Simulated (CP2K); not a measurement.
# Near-edge X-ray absorption of fluoroacetonitrile by TDDFT

Wanted: line positions and strengths at the C K and N K edges of fluoroacetonitrile.

Method: linear-response TDDFT with core-valence separation, all-electron GAPW, in CP2K 2026.2.

### Step 1. Starting point

Bond lengths: N1–C2 1.162 Å, C2–C3 1.464 Å, C3–F4 1.362 Å, C3–H5 1.093 Å, C3–H6 1.093 Å. Angles: N1–C2–C3 178.5°, C2–C3–F4 109.6°, C2–C3–H5 111.4°, C2–C3–H6 111.4°, F4–C3–H5 107.8°, F4–C3–H6 107.8°, H5–C3–H6 108.8°.

### Step 2. Relaxing the start structure

The start structure is a rough guess, built from the bonding pattern.

The input, run.inp:

```
&GLOBAL
  PROJECT mol
  RUN_TYPE GEO_OPT
  PRINT_LEVEL LOW
  PREFERRED_DIAG_LIBRARY SCALAPACK
&END GLOBAL
&MOTION
  &GEO_OPT
    OPTIMIZER BFGS
    MAX_ITER 60
    MAX_FORCE 6.0E-4
    MAX_DR 6.0E-3
    RMS_DR 3.0E-3
  &END GEO_OPT
&END MOTION
&FORCE_EVAL
  &DFT
    BASIS_SET_FILE_NAME BASIS_MOLOPT_UZH
    POTENTIAL_FILE_NAME POTENTIAL_UZH
    CHARGE 0
    &MGRID
      CUTOFF 320
      REL_CUTOFF 40
    &END MGRID
    &SCF
      EPS_SCF 1.0E-6
      MAX_SCF 60
    &END SCF
    &XC
      &XC_FUNCTIONAL PBE
      &END XC_FUNCTIONAL
    &END XC
  &END DFT
  &SUBSYS
    &CELL
      ABC 11 11 11
      PERIODIC XYZ
    &END CELL
    &TOPOLOGY
      &CENTER_COORDINATES
      &END CENTER_COORDINATES
    &END TOPOLOGY
    &COORD
      N     2.151600    0.101200   -0.006300
      C     0.991500    0.037100   -0.001800
      C    -0.467700   -0.081200    0.008300
      F    -1.026900    1.152700   -0.136900
      H    -0.826500   -0.502000    0.951300
      H    -0.822000   -0.707700   -0.814600
    &END COORD
    &KIND N
      BASIS_SET TZV2P-MOLOPT-PBE-GTH-q5
      POTENTIAL GTH-PBE-q5
    &END KIND
    &KIND C
      BASIS_SET TZV2P-MOLOPT-PBE-GTH-q4
      POTENTIAL GTH-PBE-q4
    &END KIND
    &KIND F
      BASIS_SET TZV2P-MOLOPT-PBE-GTH-q7
      POTENTIAL GTH-PBE-q7
    &END KIND
    &KIND H
      BASIS_SET TZV2P-MOLOPT-PBE-GTH-q1
      POTENTIAL GTH-PBE-q1
    &END KIND
  &END SUBSYS
&END FORCE_EVAL
```

Launch:

```
> OMP_NUM_THREADS=2 cp2k.psmp -i run.inp -o run.out
```

Numbers of over 12 decimals in the logs are rounded to 6 here.

What it wrote:

```text
 [... set-up and first SCF ...]
    15 DIIS/Diag.  0.11E-05    0.7     0.00000055       -46.7104499781 -4.56E-11
  *** SCF run converged in    15 steps ***
  Electronic density on regular grids:        -21.9999999995        0.0000000005
  Core density on regular grids:               21.9999999989       -0.0000000011
  Total charge density on r-space grids:       -0.0000000005
  Total charge density g-space grids:          -0.0000000005
  Overlap energy of the core charge distribution:               6.73741e-06
[...]
Total charge density on r-space grids:       -0.0000022258
  Total charge density g-space grids:          -0.0000022258
  Overlap energy of the core charge distribution:               6.49075e-06
  Self energy of the core charge distribution:               -118.676830
  Core Hamiltonian energy:                                     34.471010
  Hartree energy:                                              48.752303
  Exchange-correlation energy:                                -11.258630
  Total energy:                                               -46.712141
 ENERGY| Total FORCE_EVAL ( QS ) energy [hartree]            -46.712141
```

The job ended after 2 min (2 threads of Arm Neoverse V1, shared host; peak memory 0.74 GiB; 3.3 min of CPU time).

The optimisation converged. Bond lengths (Å): N1–C2 1.163, C2–C3 1.463, C3–F4 1.402, C–H 1.100.

### Step 3. C K edge, PBEh(45%), aug-cc-pVTZ

One atom of each bonding pattern is excited: C2 (bonded to C and N) and C3 (bonded to C, F and 2 H).

The input, run.inp:

```
&GLOBAL
  PROJECT mol
  RUN_TYPE ENERGY
  PRINT_LEVEL LOW
  PREFERRED_DIAG_LIBRARY SCALAPACK
&END GLOBAL
&FORCE_EVAL
  &DFT
    BASIS_SET_FILE_NAME EMSL_BASIS_SETS
    POTENTIAL_FILE_NAME POTENTIAL
    AUTO_BASIS RI_XAS MEDIUM
    CHARGE 0
    &MGRID
      CUTOFF 300
      REL_CUTOFF 50
      NGRIDS 5
    &END MGRID
    &QS
      METHOD GAPW
    &END QS
    &POISSON
      PERIODIC NONE
      PSOLVER WAVELET
    &END POISSON
    &SCF
      SCF_GUESS ATOMIC
      EPS_SCF 1.0E-07
      MAX_SCF 60
    &END SCF
    &XC
      &XC_FUNCTIONAL
        &HYB_GGA_XC_PBEH
          _BETA 0.45
        &END HYB_GGA_XC_PBEH
      &END XC_FUNCTIONAL
      &HF
        FRACTION 0.45
        &MEMORY
          MAX_MEMORY 4800
        &END MEMORY
      &END HF
    &END XC
    &XAS_TDP
      &DONOR_STATES
        DEFINE_EXCITED BY_INDEX
        ATOM_LIST 2 3
        STATE_TYPES 1s 1s
        N_SEARCH 4
        LOCALIZE
      &END DONOR_STATES
      TAMM_DANCOFF T
      N_EXCITED 30
      GRID C 150 200
      &KERNEL
        RI_REGION 3
        &XC_FUNCTIONAL
          &HYB_GGA_XC_PBEH
            _BETA 0.45
          &END HYB_GGA_XC_PBEH
        &END XC_FUNCTIONAL
        &EXACT_EXCHANGE
          FRACTION 0.45
        &END EXACT_EXCHANGE
      &END KERNEL
    &END XAS_TDP
    &LOCALIZE
    &END LOCALIZE
  &END DFT
  &SUBSYS
    &CELL
      ABC 12 12 12
      PERIODIC NONE
    &END CELL
    &TOPOLOGY
      &CENTER_COORDINATES
      &END CENTER_COORDINATES
    &END TOPOLOGY
    &COORD
      N     2.148267    0.116848   -0.008736
      C     0.989458    0.019353   -0.002993
      C    -0.470110   -0.086536    0.008563
      F    -1.038759    1.185351   -0.147835
      H    -0.813830   -0.505876    0.966119
      H    -0.815026   -0.729140   -0.815119
    &END COORD
    &KIND N
      BASIS_SET aug-cc-pVTZ
      POTENTIAL ALL
    &END KIND
    &KIND C
      BASIS_SET aug-cc-pVTZ
      POTENTIAL ALL
    &END KIND
    &KIND F
      BASIS_SET aug-cc-pVTZ
      POTENTIAL ALL
    &END KIND
    &KIND H
      BASIS_SET aug-cc-pVTZ
      POTENTIAL ALL
    &END KIND
  &END SUBSYS
&END FORCE_EVAL
```

What it wrote:

```text
[banner, memory and clock lines left out]
 [... set-up lines ...]
 [... banner ...]
 TOTAL NUMBERS AND MAXIMUM NUMBERS
  Total number of            - Atomic kinds:                                   4
                             - Atoms:                                          6
                             - Shell sets:                                    70
                             - Shells:                                        74
                             - Primitive Cartesian functions:                110
                             - Cartesian basis functions:                    270
                             - Spherical basis functions:                    230
  Maximum angular momentum of the orbital basis functions:                     3
 SCF PARAMETERS         Density guess:                                    ATOMIC
                        max_scf:                                              60
                        max_scf_history:                                       0
                        max_diis:                                              4
                        eps_scf:                                        1.00E-07
                        eps_scf_history:                                0.00E+00
                        eps_diis:                                       1.00E-01
                        eps_eigval:                                     1.00E-05
                        level_shift [a.u.]:                             0.000000
                        Mixing method:                           DIRECT_P_MIXING
                        No outer SCF
 Extrapolation method: initial_guess
 Number of electrons:                                                         30
 Number of occupied orbitals:                                                 15
 Number of molecular orbitals:                                                15
 Number of orbital functions:                                                230
 Number of independent orbital functions:                                    230
 SCF WAVEFUNCTION OPTIMIZATION
  Step     Update method      Time    Convergence         Total energy    Change
     1 P_Mix/Diag. 0.40E+00   25.5     0.27006312      -232.4151847081 -2.32E+02
     2 P_Mix/Diag. 0.40E+00    3.4     0.17857883      -232.0627371481  3.52E-01
     3 P_Mix/Diag. 0.40E+00    3.4     0.12336341      -231.9209679513  1.42E-01
     4 P_Mix/Diag. 0.40E+00    3.3     0.08381258      -231.8617491864  5.92E-02
     5 DIIS/Diag.  0.11E-01    3.4     0.06293529      -231.8358176783  2.59E-02
     6 DIIS/Diag.  0.92E-02    3.3     0.00532643      -231.8112040088  2.46E-02
     7 DIIS/Diag.  0.26E-01    3.3     0.00790671      -231.8108447661  3.59E-04
     8 DIIS/Diag.  0.26E-02    3.5     0.00080857      -231.8112608186 -4.16E-04
     9 DIIS/Diag.  0.79E-03    3.4     0.00022472      -231.8112628941 -2.08E-06
    10 DIIS/Diag.  0.66E-04    3.4     0.00001843      -231.8112631974 -3.03E-07
    11 DIIS/Diag.  0.20E-04    3.3     0.00000420      -231.8112632006 -3.26E-09
    12 DIIS/Diag.  0.15E-04    3.3     0.00000198      -231.8112632009 -2.64E-10
    13 DIIS/Diag.  0.52E-05    3.3     0.00000095      -231.8112632010 -1.03E-10
    14 DIIS/Diag.  0.19E-05    3.3     0.00000055      -231.8112632010 -1.21E-11
    15 DIIS/Diag.  0.17E-05    3.3     0.00000029      -231.8112632010 -1.34E-12
    16 DIIS/Diag.  0.43E-06    3.3     0.00000006      -231.8112632010 -6.25E-13
  *** SCF run converged in    16 steps ***
  Electronic density on regular grids:        -22.3610636802        7.6389363198
  Core density on regular grids:               30.0000000000        0.0000000000
  Hard and soft densities (Lebedev):         -147.1750515217     -139.5361164084
  Total Rho_soft + Rho1_hard - Rho1_soft      -29.9999987934
  Total charge density (r-space):               0.0000012066
  Total Rho_soft + Rho0_soft (g-space):         0.0000011583
  Overlap energy of the core charge distribution:               2.52069e-05
  Self energy of the core charge distribution:               -213.409408
  Core Hamiltonian energy:                                    -26.049672
  Hartree energy:                                              65.228814
  Exchange-correlation energy:                                 -6.672175
  Hartree-Fock Exchange energy:                               -12.437552
  GAPW| Exc from hard and soft atomic rho1:                    -9.505289
  GAPW| local Eh = 1 center integrals:                        -28.966008
  Total energy:                                              -231.811263
  !===========================================================================!
  !                              XAS TDP                                      !
  !    Starting TDDFPT driven X-rays absorption spectroscopy calculations     !
  !===========================================================================!
  # Create and initialize the XAS_TDP environment
 LOCALIZE| The spread relative to a set of orbitals is computed
 LOCALIZE| Orbitals to be localized: Those with index between          1 and        4
 LOCALIZE| Spread defined by the Berry phase operator
 LOCALIZE| Optimal unitary transformation generated by Jacobi algorithm
  XAS_TDP| Reference calculation: Restricted Closed-Shell Kohn-Sham
  XAS_TDP| Tamm-Dancoff Approximation (TDA): On
  XAS_TDP| Transition Dipole Representation: VELOCITY
  XAS_TDP| EPS_PGF_XAS: 1.0E-05 (= EPS_PGF_ORB)
  XAS_TDP| EPS_FILTER: 1.0E-10
  XAS_TDP| Radial Grid(s) Info: Kind,  na,  nr
                                   C, 150, 200
  XAS_TDP| RI Region's Radius:  3.00 Ang
  XAS_TDP| XC Kernel Functional(s) used for the kernel:
 [... set-up lines ...]
  XAS_TDP| Exact Exchange Kernel: Yes
  EXACT_EXCHANGE| Scale: 0.450
  EXACT_EXCHANGE| Potential : Coulomb
  EXACT_EXCHANGE| EPS_SCREENING: 1.0E-08
  XAS_TDP| Overlap matrix occupation:  1.00
  # Localizing core orbitals for better identification
    Spread Functional     sum_in -w_i ln(|z_in|^2)    sum_in w_i(1-|z_in|^2)
                          sum_in w_i(1-|z_in|^2)/n
    Initial Spread (Berry) :                 0.3101419965        0.3098062630
                                             0.0774515657
    Localization by iterative Jacobi rotation
    Localization  for spin   1 converged in      2 iterations
    Spread Functional     sum_in -w_i ln(|z_in|^2)    sum_in w_i(1-|z_in|^2)
                          sum_in w_i(1-|z_in|^2)/n
    Total Spread (Berry) :                   0.3100099045        0.3096745046
                                             0.0774186261
  # Diagonalize localized MOs wrt the KS matrix in the subspace of each excited
    atom for better donor state identification.
  # Assign the relevant subset of the    4  lowest energy MOs to excited atoms
                    Associated    Associated        Distance to   MO spread (Ang^2)
  Spin  MO index    atom index     atom kind    MO center (Ang)   -w_i ln(|z_ij|^2)
     1         3             3             C          1.405E-04           2.758E-02
     1         4             2             C          3.621E-05           2.765E-02
  # Integrating the xc kernel on the atomic grids ...
      Excited atom, natoms in RI_REGION:
                 2                    6
                 3                    6
  # Computing the RI 3-center Coulomb integrals ...
  # Computing the RI 3-center Exchange integrals for batch    1(/   1) of 2 atoms of kind: C
  # Start of calculations for donor state of type 1s for atom   2 of kind C
    The following localized MO(s) have been associated with the donor state(s)
    based on the overlap with the components of a minimal STO basis:
                                             Spin   MO index     overlap(sum)
                                                1          4          1.00807
    The next best overlap for spin 1 is 0.00000 for MO with index    1
    Mulliken population analysis retricted to the associated MO(s) yields:
                                                  Spin  MO index     charge
                                                     1         4      1.009
    Calculations done:
    First singlet XAS excitation energy (eV):                281.669554
  # Start of calculations for donor state of type 1s for atom   3 of kind C
    The following localized MO(s) have been associated with the donor state(s)
    based on the overlap with the components of a minimal STO basis:
                                             Spin   MO index     overlap(sum)
                                                1          3          1.00095
    The next best overlap for spin 1 is 0.00000 for MO with index    1
    Mulliken population analysis retricted to the associated MO(s) yields:
                                                  Spin  MO index     charge
                                                     1         3      1.002
    Calculations done:
    First singlet XAS excitation energy (eV):                284.652368
  !===========================================================================!
  !     End of TDDFPT driven X-rays absorption spectroscopy calculations      !
  !===========================================================================!
 ENERGY| Total FORCE_EVAL ( QS ) energy [hartree]           -231.811263
```

Elapsed: 92 s, on 2 threads; peak memory 2.9 GiB.

230 basis functions. The leading line of an atom is its first one with 35 % of the strongest within 2.5 eV of its lowest line over the strength cut. The first lines with a strength over 0.0015, states within 0.01 eV together:

| atom | energy (eV) | states | strength, one atom |
| --- | --- | --- | --- |
| C2 (bonded to C and N) | 281.67 | 1 | 0.0459 |
|  | 282.13 | 1 | 0.0581 |
|  | 286.36 | 1 | 0.0135 |
|  | 287.22 | 1 | 0.0074 |
|  | 287.75 | 1 | 0.0046 |
|  | 288.43 | 1 | 0.0026 |
|  | 288.82 | 1 | 0.0070 |
| C3 (bonded to C, F and 2 H) | 284.65 | 1 | 0.0409 |
|  | 286.78 | 1 | 0.0139 |
|  | 287.00 | 1 | 0.0033 |
|  | 288.13 | 1 | 0.0188 |
|  | 288.36 | 1 | 0.0474 |
|  | 288.95 | 1 | 0.0061 |
|  | 289.73 | 1 | 0.0253 |

On this uncorrected scale the thresholds (GW2X ionisation energy less its shift, from the run below) lie at C2 287.5 and C3 289.8 eV; lines above them are discretised continuum.

Broadened with Gaussians of full width 0.5 eV, alike atoms added (oscillator strength per eV; rows of zeros left out):

| E (eV) | sum | C2 | C3 |
| --- | --- | --- | --- |
| 281.00 | 0.001 | 0.001 | 0.000 |
| 281.25 | 0.012 | 0.012 | 0.000 |
| 281.50 | 0.064 | 0.064 | 0.000 |
| 281.75 | 0.102 | 0.102 | 0.000 |
| 282.00 | 0.116 | 0.116 | 0.000 |
| 282.25 | 0.095 | 0.095 | 0.000 |
| 282.50 | 0.024 | 0.024 | 0.000 |
| 282.75 | 0.002 | 0.002 | 0.000 |
| 284.00 | 0.001 | 0.000 | 0.001 |
| 284.25 | 0.013 | 0.000 | 0.013 |
| 284.50 | 0.059 | 0.000 | 0.059 |
| 284.75 | 0.070 | 0.001 | 0.069 |
| 285.00 | 0.023 | 0.002 | 0.020 |
| 285.25 | 0.003 | 0.001 | 0.002 |
| 286.00 | 0.006 | 0.006 | 0.000 |
| 286.25 | 0.024 | 0.023 | 0.001 |
| 286.50 | 0.033 | 0.021 | 0.012 |
| 286.75 | 0.036 | 0.008 | 0.029 |
| 287.00 | 0.030 | 0.009 | 0.021 |
| 287.25 | 0.020 | 0.014 | 0.005 |
| 287.50 | 0.011 | 0.010 | 0.001 |
| 287.75 | 0.018 | 0.010 | 0.009 |
| 288.00 | 0.056 | 0.006 | 0.051 |
| 288.25 | 0.112 | 0.005 | 0.107 |
| 288.50 | 0.090 | 0.009 | 0.081 |
| 288.75 | 0.041 | 0.015 | 0.026 |
| 289.00 | 0.027 | 0.012 | 0.014 |
| 289.25 | 0.017 | 0.007 | 0.010 |
| 289.50 | 0.037 | 0.006 | 0.032 |
| 289.75 | 0.078 | 0.004 | 0.074 |
| 290.00 | 0.070 | 0.004 | 0.066 |
| 290.25 | 0.036 | 0.006 | 0.030 |
| 290.50 | 0.027 | 0.005 | 0.022 |
| 290.75 | 0.019 | 0.001 | 0.017 |
| 291.00 | 0.018 | 0.004 | 0.014 |
| 291.25 | 0.028 | 0.017 | 0.011 |
| 291.50 | 0.023 | 0.020 | 0.003 |
| 291.75 | 0.009 | 0.009 | 0.000 |
| 292.00 | 0.005 | 0.005 | 0.000 |
| 292.25 | 0.007 | 0.005 | 0.002 |
| 292.50 | 0.018 | 0.011 | 0.008 |
| 292.75 | 0.022 | 0.013 | 0.009 |
| 293.00 | 0.016 | 0.009 | 0.007 |
| 293.25 | 0.027 | 0.008 | 0.020 |
| 293.50 | 0.038 | 0.004 | 0.034 |
| 293.75 | 0.020 | 0.001 | 0.019 |
| 294.00 | 0.012 | 0.005 | 0.007 |
| 294.25 | 0.023 | 0.012 | 0.011 |

### Step 4. GW2X correction, C K edge

Changed: GW2X switched on. The orbitals of the earlier run with this functional and basis are copied in, so most of the SCF is skipped.

Changes to run.inp since step 3:

```diff
@@ -25,3 +25,3 @@
     &SCF
-      SCF_GUESS ATOMIC
+      SCF_GUESS RESTART
       EPS_SCF 1.0E-07
@@ -64,2 +64,4 @@
       &END KERNEL
+      &GW2X
+      &END GW2X
     &END XAS_TDP
```

What it wrote:

```text
 [... SCF ...]
 Total energy:                                              -231.811263
 [...]
  # Start of calculations for donor state of type 1s for atom   2 of kind C
    The following localized MO(s) have been associated with the donor state(s)
    based on the overlap with the components of a minimal STO basis:
                                             Spin   MO index     overlap(sum)
                                                1          4          1.00807
    The next best overlap for spin 1 is 0.00000 for MO with index    1
    Mulliken population analysis retricted to the associated MO(s) yields:
                                                  Spin  MO index     charge
                                                     1         4      1.009
    - GW2X correction for donor MO with spin  1 and MO index    4:
                             iteration                convergence (eV)
                                     1                       12.052081
                                     2                        1.687286
                                     3                        0.016726
                                     4                        0.000024
      Final GW2X shift for this donor MO (eV):   5.353885
    Calculations done:
    First singlet XAS excitation energy (eV):                287.023444
    Ionization potentials for XPS (GW2X):                    292.873508
  # Start of calculations for donor state of type 1s for atom   3 of kind C
    The following localized MO(s) have been associated with the donor state(s)
    based on the overlap with the components of a minimal STO basis:
                                             Spin   MO index     overlap(sum)
                                                1          3          1.00095
    The next best overlap for spin 1 is 0.00000 for MO with index    1
    Mulliken population analysis retricted to the associated MO(s) yields:
                                                  Spin  MO index     charge
                                                     1         3      1.002
    - GW2X correction for donor MO with spin  1 and MO index    3:
                             iteration                convergence (eV)
                                     1                       12.061857
                                     2                        1.359512
                                     3                        0.013395
                                     4                        0.000118
      Final GW2X shift for this donor MO (eV):   5.627993
    Calculations done:
    First singlet XAS excitation energy (eV):                290.280361
    Ionization potentials for XPS (GW2X):                    295.378962
  !===========================================================================!
  !     End of TDDFPT driven X-rays absorption spectroscopy calculations      !
  !===========================================================================!
 ENERGY| Total FORCE_EVAL ( QS ) energy [hartree]           -230.835251
```

It took 44 s on 2 threads; peak memory 3.3 GiB.

The closing ENERGY line (-230.835 Ha) differs from the SCF total energy (-231.811 Ha); it is printed after the GW2X step and isn't used here.

Against PBEh(45%) in aug-cc-pVTZ, the leading lines move by +5.35 eV (C2, to 287.02) and +5.63 eV (C3, to 290.28).

| atom | GW2X shift (eV) | core ionisation energy (eV) | leading line (eV) | term value (eV) |
| --- | --- | --- | --- | --- |
| C2 | 5.35 | 292.87 | 287.02 | 5.85 |
| C3 | 5.63 | 295.38 | 290.28 | 5.10 |

[end of part 1 of 3]

[Banner, clock and machine lines of the logs are left out without a mark of their own.]

[Logs are printed without paths, hosts, clocks, repeated set-up lines and the standing remarks that a program may print on its own settings, such as how far it seeks lower states.]

[Hosts, paths, dates, database ids (printed as entryN), source tags and the programs' standing remarks are cut or masked in the printed files.]
